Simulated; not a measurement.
# linear Rb chain: period, moment and channels by functional, part 4 of 4

Wanted: the relaxed geometry and the open channels of the linear Rb chain, by several methods.

DFT PBE, plane waves, PAW; relaxation of a chain's period (the session's first sound run).

So far. Step 11 (The relaxed wire, cutoff 630 eV): The cell's length comes to 4.554 Å, +0.2 % against the first run, with no moment. Step 12 (Relaxing the period): The cell's length comes to 4.547 Å, -0.0 % against the first run, with spin left out.

### 14. With spin-orbit coupling (continued)

Level of this step: DFT PBE, plane waves, fully relativistic PAW; channels of a perfect chain with spin-orbit coupling.

The electronic bands at the labelled points (eV, zero at the Fermi level):

```
  point  band 9  band 10  band 11  band 12  band 13  band 14  band 15  band 16
      Γ   -0.57    -0.57     2.04     2.04     2.10     2.10     2.42     2.42
halfway   -0.01    -0.01     2.51     2.51     2.52     2.52     2.55     2.55
      Z    1.42     1.42     1.49     1.49     2.57     2.57     2.57     2.57
```

The electronic bands as a text plot (rows in eV, shown from -0.6 to 2.5 only):

```
    2.4 |****************   ********             **
    2.3 |              *******                     **
    2.1 |**************                              **
    2.0 |*******                                       **
    1.9 |                                                **
    1.8 |                                                  **
    1.6 |                                                    ***
    1.5 |                                                       *
    1.4 |                                                      **
    1.3 |                                                    **
    1.1 |                                                  **
    1.0 |                                               ***
    0.9 |                                             **
    0.8 |                                           **
    0.6 |                                         **
    0.5 |                                      ***
    0.4 |                                    **
    0.3 |                                 ***
    0.1 |                             ****
    0.0 |                           **
   -0.1 |                       ****
   -0.3 |                  *****
   -0.4 |             *****
   -0.5 |*************
         Γ                                                      Z
```

At the computed energy nearest the Fermi level there are 2 spinor channels, and the thermal average gives 1.000 G₀.

### 15. A repeat with changed settings: scf.initial_density.chi_scale = 0.3

This step: DFT PBE, plane waves, PAW; channels and complex bands of a perfect chain; changed: scf.initial_density.chi_scale = 0.3.

The atoms of the run on the perfect lead (PBE) are kept and the input is varied, to see whether the result depends on it. The ELF is not written this time.

File input.yaml:

```yaml
crystal:
  lattice:
    - [7.5, 0.0, 0.0]
    - [0.0, 7.5, 0.0]
    - [0.0, 0.0, 4.547263153]
  atoms:
    - { symbol: Rb, position: [0.5, 0.5, 0.0] }
kpoints:
  mp_grid: { grid: [1, 1, 18] }
  band_path: { path: ["Γ", Z], npoints: 60 }
scf:
  occupations: { method: fermi_dirac, width: 0.05 }
  initial_density: { chi_scale: 0.3 }
hamiltonian:
  xc: pbe
output:
  transmission:
    e_range: [-2, 2]
    de: 0.035
    kmesh: [1, 1]
    reduced_basis: true
    leads: [[0, 0]]
  dos: { projected: true, e_range: [-6, 4] }
  write_potential: true
  write_density: true
  volumetric_format: npy
```

Started as:

```sh
> dft run input.yaml --threads 4 --pin off --max-ram 8192MiB --backend cpu --events-out ev --progress --plain --runs-dir out
```

Numbers of over 12 decimals in the logs are rounded to 6 here.

The log of the run:

```text
[...]
Crystal: 1 atoms, lattice volume = 255.784 Å³
Basis set: ecut = 420 eV, 5039 PW (Γ)
Bands: 9, of which v1, the nominal top of the filled ones, is band 5 counted from 1 (4 counted from 0)
Symmetry: 16 space group operations
[...]
k-points: 10 of 18
[...]
SCF iter   1: F=—  HF=-3267.243597 eV  |F-HF|=—  |Δ(HF+E_count)|=         —  Δρ=1.66e-3  dr2=3.38e-2  ethr=3.10e-3  ⟨swp⟩=7.3  Hψ=732  notcnv=0
[...]
SCF iter   6: F=-3267.251277 eV  HF=-3267.251277 eV  |F-HF|=7.07e-9  |Δ(HF+E_count)|=   6.80e-7  Δρ=1.26e-6  dr2=7.57e-9  ethr=1.11e-9  ⟨swp⟩=5.4  Hψ=414  notcnv=0
SCF 1 converged in 6 iterations: F = -3267.251277 eV  dr2 = 7.57e-9
[...]
transmission: 6 of 36 steps passed
transmission: 12 of 36 steps passed
[...]
transmission: 36 of 36 steps passed
SCF converged after 6 iterations
Free energy (F): -3267.251277 eV
[...]
Internal energy: -3267.244696 eV  (E = F + TS)
E sigma→0 (E₀):  -3267.247987 eV
Entropy (-TS):   -0.006581 eV (-6.581 meV/atom)
Fermi energy:    -1.152458 eV
[...]
--- Band table (eV; the first three rows and the last of 10) ---
[...]
--- Transmission ---
  basis      : 497 plane waves across, 6 finite elements along
  points     : 1, standing for a mesh of 1 x 1
[...]
crystal 0  : Rb1, at the sites [0, 0], period 4.5473 Å: whole cells are its period
[...]
filled         : 5.3 meV over the level at which it is neutral
    channels       : 1.000000e0 a spin
[...]
```

It took 7.8 s on 4 threads of Arm Neoverse V2, shared host; peak memory 0.45 GiB; 27 s of CPU time.

This step gave:

| Item | Value |
| --- | --- |
| energy at zero smearing | -3267.2480 eV |

Table of open channels of the lead, one spin by energy, zero at the Fermi level:

energy (eV), open channels of the lead, one spin and a bar:
```
    -2.00       0.00 
    -1.90       0.00 
    -1.79       0.00 
    -1.69       0.00 
    -1.58       0.00 
    -1.48       0.00 
    -1.37       0.00 
    -1.23       0.00 
    -1.12       0.00 
    -1.02       0.00 
    -0.92       0.00 
    -0.81       0.00 
    -0.70       0.00 
    -0.60       0.00 
    -0.49       1.00 ##############################
    -0.39       1.00 ##############################
    -0.28       1.00 ##############################
    -0.18       1.00 ##############################
    -0.07       1.00 ##############################
    -0.01       1.00 ##############################
     0.07       1.00 ##############################
     0.17       1.00 ##############################
     0.28       1.00 ##############################
     0.38       1.00 ##############################
     0.48       1.00 ##############################
     0.59       1.00 ##############################
     0.69       1.00 ##############################
     0.80       1.00 ##############################
     0.91       1.00 ##############################
     1.01       1.00 ##############################
     1.11       1.00 ##############################
     1.22       1.00 ##############################
     1.36       1.00 ##############################
     1.47       0.00 
     1.57       1.00 ##############################
     1.68       1.00 ##############################
     1.78       1.00 ##############################
     1.89       1.00 ##############################
     1.99       1.00 ##############################
```

It took 7.8 s against 8.2 s for the run it varies, and the conductance is 1.000 G₀ against 1.000 G₀.

The channels at the energy nearest the Fermi level, one spin and conductance of the lead as this run defines it stay within 0.2 % plus 0.001 of the run it varies.

### 16. Summary of results

| Quantity | Value |
| --- | --- |
| cell length, PBE | 4.547 Å |
| cell length, LDA | 4.312 Å |
| cell length, PBEsol | 4.497 Å |
| cell length, RPBE | 4.709 Å |
| cell length, PBE, NC files | 4.554 Å |
| cell length, PBE, no spin | 4.547 Å |
| conductance, PBE | 1.000 G₀ |
| conductance, LDA | 1.000 G₀ |
| conductance, PBEsol | 1.000 G₀ |
| conductance, RPBE | 1.000 G₀ |
| conductance, with spin-orbit coupling | 1.000 G₀ |

What this shows: Under PBE the cell's length is 4.55 Å, no moment survives, and it is a metal with 1 channel a spin next to the Fermi level, 1.000 G₀ at 300 K. The cell's length spans 9.2 % over the functionals, shortest under LDA and longest under RPBE. A perfect wire passes every open channel, so the conductance counts half a G₀ for each forward-moving state at the Fermi level, spin by spin. Transport is coherent and elastic here: the atoms are frozen, so scattering by vibrations plays no part. The box is narrow for bonds this long, so the chain feels its sideways images. The lead's cell of one atom keeps the chain straight and evenly spaced; a zigzag or dimerised form may lie lower.

[Logs are printed without paths, hosts, clocks, repeated set-up lines and the standing remarks that a program may print on its own settings, such as how far it seeks lower states.]

[Hosts, paths, dates, database ids (printed as entryN), source tags and the programs' standing remarks are cut or masked in the printed files.]
